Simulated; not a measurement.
## SrZrSeO2 (built on the sites of a database entry of SrZrO3): a soft mode frozen in

Aim: this structure of SrZrSeO2 (built on the sites of a database entry of SrZrO3) is to be tested for unstable modes, and one is followed downhill.

Method: DFT PBEsol, scalar-relativistic, plane waves, PAW.

The structure was built from a prototype and need not be the compound's stable phase.

## (1) The starting structure

The structure is tetragonal, space group P4/mmm (No. 123). The conventional cell has a = 4.234 Å, b = 4.234 Å, c = 5.583 Å, α = 90.00°, β = 90.00°, γ = 90.00°. Nearest to Sr lie 4 O at 2.12 Å and 2 Se at 2.79 Å. Zr has 4 Se at 2.99 Å nearest. O has 2 Sr at 2.12 Å nearest. Se has 2 Sr at 2.79 Å and 4 Zr at 2.99 Å nearest. Farther neighbours and most contacts between anions are not listed.

Coordinates:

```cif
data_structure
_symmetry_space_group_name_H-M 'P 1'
_symmetry_Int_Tables_number 1
_cell_length_a 5.5825
_cell_length_b 4.2339
_cell_length_c 4.2339
_cell_angle_alpha 90.000
_cell_angle_beta 90.000
_cell_angle_gamma 90.000
_cell_volume 100.07
loop_
_atom_site_label
_atom_site_type_symbol
_atom_site_fract_x
_atom_site_fract_y
_atom_site_fract_z
_atom_site_occupancy
Sr1 Sr 0.00000 0.00000 0.00000 1
Zr2 Zr 0.50000 0.50000 0.50000 1
O3 O 0.00000 0.00000 0.50000 1
Se4 Se 0.50000 0.00000 0.00000 1
O5 O 0.00000 0.50000 0.00000 1
```

## (2) Response at finite wavevector

The cell comes from relaxations at this level that are not shown. Stability and thermal properties need the whole zone. Linear response on a 2×4×4 q mesh gives force constants as far as a supercell of that size would.

Contents of input.yaml:

```yaml
crystal:
  lattice:
    - [5.5825277803, 0.0, 0.0]
    - [0.0, 4.2339339086, 0.0]
    - [0.0, 0.0, 4.2339339086]
  atoms:
    - { symbol: Sr, position: [0.0, 0.0, 0.0] }
    - { symbol: Zr, position: [0.5, 0.5, 0.5] }
    - { symbol: O, position: [0.0, 0.0, 0.5] }
    - { symbol: Se, position: [0.5, 0.0, 0.0] }
    - { symbol: O, position: [0.0, 0.5, 0.0] }
kpoints:
  mp_grid: { grid: [6, 8, 8] }
hamiltonian:
  xc: pbesol
scf:
  occupations: { method: methfessel_paxton, width: 0.2 }
output:
  eigenvalues: true
phonons:
  method: dfpt
  qmesh: [2, 4, 4]
  temperatures: { t_max: 1000, t_step: 50 }
  qpath:
    path:
      - [[0.0, 0.0, 0.0], [0.0, 0.0, 0.5], [0.0, 0.5, 0.5], [0.0, 0.0, 0.0], [0.5, 0.0, 0.0], [0.5, 0.0, 0.5], [0.5, 0.5, 0.5], [0.5, 0.0, 0.0]]
      - [[0.0, 0.0, 0.5], [0.5, 0.0, 0.5]]
      - [[0.0, 0.5, 0.5], [0.5, 0.5, 0.5]]
    npoints: 10
```

Launch:

```
> dft run input.yaml --threads 8 --pin off --max-ram 14336MiB --backend cpu --events-out ev --progress --plain --runs-dir out
```

Numbers of over 12 decimals in the logs are rounded to 6 here.

What it wrote:

```text
Engine: dft, aarch64-unknown-linux-gnu
Pseudopotentials: kind: paw
Pseudopotential: Sr, paw, valence charge 10, recommended cutoff 420 eV (normal), Sr.paw
Pseudopotential: Zr, paw, valence charge 12, recommended cutoff 420 eV (normal), Zr.paw
Pseudopotential: O, paw, valence charge 6, recommended cutoff 420 eV (normal), O.paw
Pseudopotential: Se, paw, valence charge 16, recommended cutoff 420 eV (normal), Se.paw
Functional definition: PBEsol
  exchange = pbesol_x
  correlation = pbesol_c
Crystal: 5 atoms, lattice volume = 100.073 Å³
Basis set: ecut = 420 eV, 1939 PW (Γ), exchange–correlation on 80×60×60 points (8 copies of the dense FFT grid, shifted against one another)
Bands: 30, of which v1, the nominal top of the filled ones, is band 25 counted from 1 (24 counted from 0)
Symmetry: 16 space group operations
k-points: 60 of 384
Non-local potential: Sr, projectors of the file, l = 0: 3, l = 1: 2, l = 2: 2
Non-local potential: Zr, projectors of the file, l = 0: 3, l = 1: 2, l = 2: 2, l = 3: 2
Non-local potential: O, projectors of the file, l = 0: 2, l = 1: 2, l = 2: 1
Non-local potential: Se, projectors of the file, l = 0: 2, l = 1: 2, l = 2: 3, l = 3: 1
PAW form: soft (Blöchl's): semilocal exchange-correlation on the pseudo side does not see the compensation charge
PAW frozen core: Sr, regenerated for the run's functional, and the local potential with it (the file was generated under x = pbe(κ = 0.804, μ = 0.219515), c = pbe(β = 0.066725))
PAW frozen core: Zr, regenerated for the run's functional, and the local potential with it (the file was generated under x = pbe(κ = 0.804, μ = 0.219515), c = pbe(β = 0.066725))
PAW frozen core: O, regenerated for the run's functional, and the local potential with it (the file was generated under x = pbe(κ = 0.804, μ = 0.219515), c = pbe(β = 0.066725))
PAW frozen core: Se, regenerated for the run's functional, and the local potential with it (the file was generated under x = pbe(κ = 0.804, μ = 0.219515), c = pbe(β = 0.066725))
PAW one-centre angular grid: Sr, 110 points (default); XC on 64 Gauss nodes
PAW one-centre angular grid: Zr, 590 points (default); XC on 64 Gauss nodes
PAW one-centre angular grid: O, 110 points (default); XC on 64 Gauss nodes
PAW one-centre angular grid: Se, 590 points (default); XC on 64 Gauss nodes
Initial density: superposition of atomic densities (neutral atoms: chi_scale 0, normalization atom), corrected by the library's trained network
Initial wavefunctions: pseudopotential atomic-orbital guess
Functional: x = pbesol(κ = 0.804, μ = 0.123457), c = pbesol(β = 0.046)
SCF iter   1: F=—  HF=-14164.280895 eV  |F-HF|=—  |Δ(HF+E_count)|=         —  Δρ=2.55e-2  dr2=1.24e0  ethr=1.77e-3  ⟨swp⟩=7.0  Hψ=18234  notcnv=0
automatic band count: the SCF goes on with 35 bands, as 30 were too few: the levels above may hold too much charge
preconditioner: auto → Kerker (q_TF=auto, 2.430 Å⁻¹)  [metal: Δε(μ)=0.008 eV  Ē_g=10.430 eV  σ=0.200 eV  W_gap=0.04  n_scr=28 (ndim 8)  ℏωp=20.3 eV  f_vac=0.002  D(μ)=7.99/eV (n_scr^D=98)]
SCF iter   2: F=—  HF=-14164.232604 eV  |F-HF|=—  |Δ(HF+E_count)|=   4.83e-2  S|Δr|=    0.00e0  Δρ=1.11e-2  dr2=2.38e-1  ethr=1.77e-3  ⟨swp⟩=1.0  Hψ=2580  notcnv=0  defer=1
SCF iter   3: F=—  HF=-14164.215727 eV  |F-HF|=—  |Δ(HF+E_count)|=   1.69e-2  S|Δr|=    0.00e0  Δρ=2.92e-3  dr2=2.82e-2  ethr=4.75e-4  ⟨swp⟩=1.0  Hψ=2021  notcnv=0  defer=2
SCF iter   4: F=—  HF=-14164.213847 eV  |F-HF|=—  |Δ(HF+E_count)|=   1.88e-3  S|Δr|=    0.00e0  Δρ=6.56e-4  dr2=1.65e-3  ethr=5.63e-5  ⟨swp⟩=1.0  Hψ=2021  notcnv=0  defer=2
SCF iter   5: F=—  HF=-14164.213617 eV  |F-HF|=—  |Δ(HF+E_count)|=   2.30e-4  S|Δr|=    0.00e0  Δρ=3.38e-4  dr2=2.89e-4  ethr=3.30e-6  ⟨swp⟩=2.0  Hψ=2335  notcnv=0  defer=2
SCF iter   6: F=—  HF=-14164.213532 eV  |F-HF|=—  |Δ(HF+E_count)|=   8.50e-5  S|Δr|=    0.00e0  Δρ=2.18e-4  dr2=9.98e-5  ethr=5.79e-7  ⟨swp⟩=2.0  Hψ=3264  notcnv=0  defer=2
SCF iter   7: F=—  HF=-14164.213523 eV  |F-HF|=—  |Δ(HF+E_count)|=   9.05e-6  S|Δr|=    0.00e0  Δρ=6.29e-5  dr2=6.42e-6  ethr=2.00e-7  ⟨swp⟩=2.3  Hψ=2723  notcnv=0  defer=2
SCF iter   8: F=—  HF=-14164.213528 eV  |F-HF|=—  |Δ(HF+E_count)|=   5.31e-6  S|Δr|=    0.00e0  Δρ=1.92e-5  dr2=5.61e-7  ethr=1.28e-8  ⟨swp⟩=2.8  Hψ=3345  notcnv=0  defer=2
SCF iter   9: F=—  HF=-14164.213525 eV  |F-HF|=—  |Δ(HF+E_count)|=   3.53e-6  S|Δr|=    0.00e0  Δρ=5.16e-6  dr2=4.11e-8  ethr=1.12e-9  ⟨swp⟩=2.4  Hψ=2800  notcnv=0  defer=2
SCF iter  10: F=—  HF=-14164.213525 eV  |F-HF|=—  |Δ(HF+E_count)|=   1.49e-8  S|Δr|=    0.00e0  Δρ=1.44e-6  dr2=2.68e-9  ethr=8.21e-11  ⟨swp⟩=2.1  Hψ=3150  notcnv=0  defer=2
[...]
SCF iter  13: F=-14164.213525 eV  HF=-14164.213525 eV  |F-HF|=5.46e-12  |Δ(HF+E_count)|=  1.82e-12  S|Δr|=    0.00e0  Δρ=3.57e-8  dr2=1.67e-12  ethr=1.00e-12  ⟨swp⟩=11.4  Hψ=10142  notcnv=0
the search or the solves at the SCF's close seem to have found levels that the self-consistency loop had missed (the run counts 1). By its estimate they hold under 1e-12 electrons; where the run keeps them, the occupations were computed again with them
SCF 1 converged in 13 iterations: F = -14164.213525 eV  dr2 = 1.67e-12
  greatest PAW one-centre occupation: 1.000 electrons in one spin orbital (limit 2), on the Se atom at site 3 (counted from 0), in its partial waves of l = 2
Initial density: read from a saved state, or passed on in memory by an earlier SCF of this step, an earlier step, the calling program or the single point that the run made first
iter 1 solved again at ethr=7.16e-8 eV; its pass at ethr=3.10e-3 eV (dr2=3.58e-5 eV) is discarded
SCF iter   1: F=—  HF=-14164.213526 eV  |F-HF|=—  |Δ(HF+E_count)|=         —  Δρ=1.60e-6  dr2=4.70e-9  ethr=7.16e-8  ⟨swp⟩=4.0  Hψ=14380  notcnv=0
eigensolver tolerance schedule: the retry pair's looser diagonalisation over-reported the residual by 7613.80 of it (diagonalisation noise at 0.21 of the residual, at the tolerance the schedule requests for it); recorded, not acted on — ethr = c·dr2/N_el stays at c = 1.0e-1
preconditioner: auto → Kerker (q_TF=auto, 2.430 Å⁻¹)  [metal: Δε(μ)=0.033 eV  Ē_g=7.807 eV  σ=0.200 eV  W_gap=0.14  n_scr=28 (ndim 8)  ℏωp=20.3 eV  f_vac=0.007  D(μ)=6.01/eV (n_scr^D=56)]
SCF iter   2: F=—  HF=-14164.213525 eV  |F-HF|=—  |Δ(HF+E_count)|=   9.76e-7  S|Δr|=    0.00e0  Δρ=8.83e-7  dr2=1.27e-9  ethr=9.41e-12  ⟨swp⟩=3.6  Hψ=4657  notcnv=0
SCF iter   3: F=—  HF=-14164.213525 eV  |F-HF|=—  |Δ(HF+E_count)|=  4.73e-11  S|Δr|=    0.00e0  Δρ=5.17e-7  dr2=4.77e-10  ethr=2.53e-12  ⟨swp⟩=1.0  Hψ=1800  notcnv=0
[...]
NSCF: frozen V_eff on 320 k-points
DFPT response loops at q = (0, 0, 0.25) (fractional): mixed as the last ones told, above
NSCF: frozen V_eff on 200 k-points
DFPT response loops at q = (0, 0, -0.5) (fractional): mixed as the last ones told, above
NSCF: frozen V_eff on 512 k-points
DFPT response loops at q = (0, 0.25, 0.25) (fractional): mixed as the last ones told, above
NSCF: frozen V_eff on 320 k-points
DFPT response loops at q = (0, 0.25, -0.5) (fractional): mixed as the last ones told, above
NSCF: frozen V_eff on 200 k-points
DFPT response loops at q = (0, -0.5, -0.5) (fractional): mixed as the last ones told, above
NSCF: frozen V_eff on 200 k-points
DFPT response loops at q = (-0.5, 0, 0) (fractional): mixed as the last ones told, above
NSCF: frozen V_eff on 320 k-points
DFPT response loops at q = (-0.5, 0, 0.25) (fractional): mixed as the last ones told, above
NSCF: frozen V_eff on 200 k-points
DFPT response loops at q = (-0.5, 0, -0.5) (fractional): mixed as the last ones told, above
NSCF: frozen V_eff on 512 k-points
DFPT response loops at q = (-0.5, 0.25, 0.25) (fractional): mixed as the last ones told, above
NSCF: frozen V_eff on 320 k-points
DFPT response loops at q = (-0.5, 0.25, -0.5) (fractional): mixed as the last ones told, above
NSCF: frozen V_eff on 200 k-points
DFPT response loops at q = (-0.5, -0.5, -0.5) (fractional): mixed as the last ones told, above
SCF converged after 13 iterations
Stability not checked: this state was not tested for a lower state beside it, because cold or Methfessel-Paxton smearing, or corrected tetrahedra, fill the levels in a way that the test cannot read (fill_not_monotonic; see scf.lower_state_search)
Free energy (F): -14164.213525 eV
Harris-Foulkes:  -14164.213525 eV  (|F-HF|=5.46e-12)
Internal energy: -14164.207185 eV  (E = F + TS)
E sigma→0 (E₀):  -14164.211940 eV
Entropy (-TS):   -0.006340 eV (-1.268 meV/atom)
Fermi energy:    8.247423 eV
--- Per-component energies (eV) ---
  E_band       = -624.004540
  E_kinetic    = 1041.776563
  E_local      = -4629.969285  (includes V_loc(G=0)·N_el)
  E_nonlocal   = -208.885414
  E_hartree    = 1890.714464
  E_xc         = -579.066681
  E_vxc        = -634.163800  (∫ρ·V_xc dr)
  E_paw        = -7715.267646  (= ΣΔE_a)
  E_vpaw       = 25.804362  (= ΣTr[D̂ρ^β])
  E_aug_tail   = 0.004142  (compensation charges beyond the density's cutoff)
  E_ewald      = -3964.892421
  E_core_change = 1.379094  (= ΣΔE_core)
  E_smearing   = -0.006340  (= −TS)
  E_closure    = -0.000000  (closes the sum)
  Σ components = -14164.213525   (vs F -14164.213525, Δ=0.00e0)
--- Band table (eV; the first three rows and the last of 60) ---
  k-point 0: bands = [... 21 lower, 7.0269, 7.0269, 7.3660, 7.9987, 8.2382, 8.2988, 8.2988, 8.6942, ... 6 higher]
  k-point 1: bands = [... 21 lower, 6.9097, 7.2427, 7.2898, 8.1983, 8.3276, 8.4319, 8.5294, 8.5320, ... 6 higher]
  k-point 2: bands = [... 21 lower, 6.6979, 7.0820, 7.2424, 7.7914, 8.3996, 8.6961, 8.7621, 8.9458, ... 6 higher]
  k-point 59: bands = [... 21 lower, 5.7610, 6.7985, 6.7985, 7.8358, 7.8358, 7.9307, 8.5018, 9.0598, ... 6 higher]
--- Phonons (Γ-DFPT): 9 representative perturbations + reference (Σ response iterations 27) ---
  ASR residual: 8.349e-5 → 0.000e0 eV/Å²; symmetrization residual: 2.232e-6 eV/Å²
  ASR residual per site (eV/Å²): 8.35e-5 5.14e-6 3.70e-5 4.72e-6 3.70e-5
  Γ frequencies (cm⁻¹): -301.26 -249.91 -192.21 -192.21 -116.38 -116.38 0.00 0.00 0.00 78.19 78.19 110.02 279.55 689.87 689.87
--- Phonons (arbitrary-q DFPT): 12 irreducible q on the 2×4×4 mesh ---
  q = [0.0000, 0.0000, 0.0000] (star 1, of the zone-centre solve; hermiticity 1.84e-7, symmetrization 1.14e-13): -301.26 -249.91 -192.21 -192.21 -116.38 -116.38 -0.00 -0.00 0.00 78.19 78.19 110.02 279.55 689.87 689.87
  q = [0.0000, 0.0000, 0.2500] (star 4, 15 solved perturbations on 160 of 384 k-point pairs; hermiticity 2.76e-7, symmetrization 3.25e-14): -293.22 -260.06 -187.34 -171.96 -75.72 -65.06 -17.97 22.30 54.84 70.85 84.50 174.95 277.60 621.21 689.59
  q = [0.0000, 0.0000, -0.5000] (star 2, 15 solved perturbations on 100 of 384 k-point pairs; hermiticity 2.31e-7, symmetrization 5.02e-14): -281.36 -264.25 -185.64 -140.59 -57.94 -38.86 -17.06 30.61 58.68 60.95 79.16 273.69 276.89 645.72 689.28
  q = [0.0000, 0.2500, 0.2500] (star 4, 9 solved perturbations in 1968 linear systems a pass and spin channel, the states on 256 of 384 k-point pairs; hermiticity 1.80e-7, symmetrization 3.91e-14): -289.59 -267.62 -234.88 -124.10 -113.15 -48.48 23.33 34.04 64.49 66.49 171.55 175.25 276.10 613.11 627.52
  q = [0.0000, 0.2500, -0.5000] (star 4, 15 solved perturbations on 160 of 384 k-point pairs; hermiticity 1.66e-7, symmetrization 4.47e-14): -278.87 -274.01 -250.37 -113.53 -111.17 -74.36 -18.63 56.66 56.71 78.06 171.37 272.67 275.45 614.66 649.84
  q = [0.0000, -0.5000, -0.5000] (star 1, 9 solved perturbations in 780 linear systems a pass and spin channel, the states on 100 of 384 k-point pairs; hermiticity 2.07e-7, symmetrization 5.61e-14): -283.22 -276.59 -276.59 -135.48 -135.48 -100.63 20.37 20.37 55.88 114.45 271.32 271.32 274.68 617.55 670.93
  q = [-0.5000, 0.0000, 0.0000] (star 1, 9 solved perturbations in 780 linear systems a pass and spin channel, the states on 100 of 384 k-point pairs; hermiticity 2.03e-7, symmetrization 3.91e-13): -307.74 -181.90 -174.34 -174.34 -119.91 -119.91 -80.61 -25.44 -25.44 66.06 66.06 200.49 216.65 689.53 689.53
  q = [-0.5000, 0.0000, 0.2500] (star 4, 15 solved perturbations on 160 of 384 k-point pairs; hermiticity 2.14e-7, symmetrization 6.00e-13): -300.77 -226.70 -192.11 -172.47 -74.69 -35.70 -22.74 -16.98 58.00 65.39 184.84 197.42 215.57 619.99 689.60
  q = [-0.5000, 0.0000, -0.5000] (star 2, 15 solved perturbations on 100 of 384 k-point pairs; hermiticity 2.37e-7, symmetrization 7.41e-14): -274.05 -264.29 -200.39 -171.68 -67.78 36.86 54.49 64.24 82.61 99.79 197.55 215.03 277.65 643.35 689.65
  q = [-0.5000, 0.2500, 0.2500] (star 4, 9 solved perturbations in 1968 linear systems a pass and spin channel, the states on 256 of 384 k-point pairs; hermiticity 1.68e-7, symmetrization 3.74e-14): -303.44 -252.93 -230.07 -171.25 -124.77 -40.37 53.32 66.25 103.42 170.55 188.30 193.01 215.28 612.75 627.15
  q = [-0.5000, 0.2500, -0.5000] (star 4, 15 solved perturbations on 160 of 384 k-point pairs; hermiticity 1.36e-7, symmetrization 3.83e-14): -285.52 -282.95 -249.91 -170.21 -103.57 -93.49 45.09 70.55 150.24 172.45 190.88 215.37 275.43 614.81 648.59
  q = [-0.5000, -0.5000, -0.5000] (star 1, 9 solved perturbations in 780 linear systems a pass and spin channel, the states on 100 of 384 k-point pairs; hermiticity 1.29e-7, symmetrization 2.56e-13): -291.65 -291.65 -284.16 -167.92 -131.98 -131.98 59.80 59.80 173.63 187.24 215.68 272.91 272.91 616.81 669.79
  sum rule: each row above includes the acoustic sum rule's correction from the zone centre's row sums; it moved no ω² by more than (0.79 cm⁻¹)²
  mesh force constants: q→R imaginary residual 1.20e-18; ASR residual 8.349e-5 → 0.000e0 eV/Å²; symmetrization residual 7.105e-15 eV/Å²
  interpolated dispersion: 93 rows × 15 modes
  density of states and harmonic sums: on the 12×16×16 q-mesh, interpolated from the force constants of a 2×4×4 supercell (no non-analytic term)
  largest difference from the sums on the solved wave vectors: F 1.24e-1 eV, S 1.64e-4 and C_V 4.01e-5 eV/K
  zero-point energy: 0.135259 eV/cell   skipped modes (ω ≤ 0): 1989, of them read as no rigid motion or as one in doubt: 1986 (6.221e0 modes/cell left out, lowest -307.74 cm⁻¹)   left out of the sums: 4.15e-1 of the cell's modes: C_V's classical limit lies that fraction below 3 k_B per atom; for a crystal, a wire or a layer, F and S can be off by more, and a phonons.interpolated_qmesh denser along its periods is the remedy for the sampling
```

The job ended after 14 min (8 threads of Arm Neoverse V2, shared host; peak memory 2.5 GiB).

The column dr2 measures how far the density is from self-consistency, as an energy; F and HF (Harris–Foulkes) agree once it is small.

This step gave:

| Item | Value |
| --- | --- |
| volume per atom | 20.01 Å³ |
| gap on the k-mesh | 0 eV |
| sum-rule residual before enforcement | 8.35e-5 eV/Å² |
| lowest frequency on the path | -307.7 cm⁻¹ |
| point group | 4/mmm |
| highest frequency on the path or at a solved wavevector | 689.9 cm⁻¹ |
| highest optical mode at the zone centre (no LO-TO term) | 689.9 cm⁻¹ |
| lowest optical zone-centre mode | -301.3 cm⁻¹ |
| lowest mode on the q mesh (acoustic modes at Γ apart) | -307.7 cm⁻¹ |

Frequencies (cm⁻¹) solved at each irreducible wavevector; negative means imaginary. Frequencies by wavevector, by row:

| q in reciprocal lattice units | star | mode 1 | mode 2 | mode 3 | mode 4 | mode 13 | mode 14 | mode 15 |
| --- | --- | --- | --- | --- | --- | --- | --- | --- |
| 0 0 0 | 1 | -301.3 | -249.9 | -192.2 | -192.2 | 279.6 | 689.9 | 689.9 |
| 0 0 0.25 | 4 | -293.2 | -260.1 | -187.3 | -172 | 277.6 | 621.2 | 689.6 |
| 0 0 -0.5 | 2 | -281.4 | -264.2 | -185.6 | -140.6 | 276.9 | 645.7 | 689.3 |
| 0 0.25 0.25 | 4 | -289.6 | -267.6 | -234.9 | -124.1 | 276.1 | 613.1 | 627.5 |
| 0 0.25 -0.5 | 4 | -278.9 | -274 | -250.4 | -113.5 | 275.4 | 614.7 | 649.8 |
| 0 -0.5 -0.5 | 1 | -283.2 | -276.6 | -276.6 | -135.5 | 274.7 | 617.5 | 670.9 |
| -0.5 0 0 | 1 | -307.7 | -181.9 | -174.3 | -174.3 | 216.7 | 689.5 | 689.5 |
| -0.5 0 0.25 | 4 | -300.8 | -226.7 | -192.1 | -172.5 | 215.6 | 620 | 689.6 |
| -0.5 0 -0.5 | 2 | -274.1 | -264.3 | -200.4 | -171.7 | 277.6 | 643.4 | 689.6 |
| -0.5 0.25 0.25 | 4 | -303.4 | -252.9 | -230.1 | -171.2 | 215.3 | 612.8 | 627.1 |
| -0.5 0.25 -0.5 | 4 | -285.5 | -282.9 | -249.9 | -170.2 | 275.4 | 614.8 | 648.6 |
| -0.5 -0.5 -0.5 | 1 | -291.6 | -291.6 | -284.2 | -167.9 | 272.9 | 616.8 | 669.8 |

Interpolated from a 2×4×4 q mesh. Phonon branches along the path, in cm⁻¹:

| point | branch 1 | branch 2 | branch 3 | branch 4 | branch 12 | branch 13 | branch 14 | branch 15 |
| --- | --- | --- | --- | --- | --- | --- | --- | --- |
| Γ | -301 | -250 | -192 | -192 | 110 | 280 | 690 | 690 |
| halfway | -293 | -260 | -187 | -172 | 175 | 278 | 621 | 690 |
| X | -281 | -264 | -186 | -141 | 274 | 277 | 646 | 689 |
| halfway | -279 | -274 | -250 | -114 | 273 | 275 | 615 | 650 |
| M | -283 | -277 | -277 | -136 | 271 | 275 | 618 | 671 |
| halfway | -290 | -268 | -235 | -124 | 175 | 276 | 613 | 628 |
| Γ | -301 | -250 | -192 | -192 | 110 | 280 | 690 | 690 |
| halfway | -304 | -224 | -184 | -184 | 135 | 262 | 690 | 690 |
| Z | -308 | -182 | -174 | -174 | 200 | 217 | 690 | 690 |
| halfway | -301 | -227 | -192 | -172 | 197 | 216 | 620 | 690 |
| R | -274 | -264 | -200 | -172 | 215 | 278 | 643 | 690 |
| halfway | -286 | -283 | -250 | -170 | 215 | 275 | 615 | 649 |
| A | -292 | -292 | -284 | -168 | 273 | 273 | 617 | 670 |
| halfway | -303 | -253 | -230 | -171 | 193 | 215 | 613 | 627 |
| Z | -308 | -182 | -174 | -174 | 200 | 217 | 690 | 690 |
| jump to X | -281 | -264 | -186 | -141 | 274 | 277 | 646 | 689 |
| halfway | -279 | -264 | -179 | -176 | 259 | 276 | 644 | 690 |
| R | -274 | -264 | -200 | -172 | 215 | 278 | 643 | 690 |
| jump to M | -283 | -277 | -277 | -136 | 271 | 275 | 618 | 671 |
| halfway | -284 | -284 | -284 | -145 | 272 | 272 | 617 | 670 |
| A | -292 | -292 | -284 | -168 | 273 | 273 | 617 | 670 |

Symmetry leaves 12 wavevectors to solve. The lowest mode among them, the acoustic zeros apart, lies at q = (-0.5, 0, 0) and is imaginary, 307.7i cm⁻¹, so the energy falls along it.

[end of part 1 of 3]

[Logs are printed without paths, hosts, clocks, repeated set-up lines and the standing remarks that a program may print on its own settings, such as how far it seeks lower states.]

[Hosts, paths, dates, database ids (printed as entryN), source tags and the programs' standing remarks are cut or masked in the printed files.]
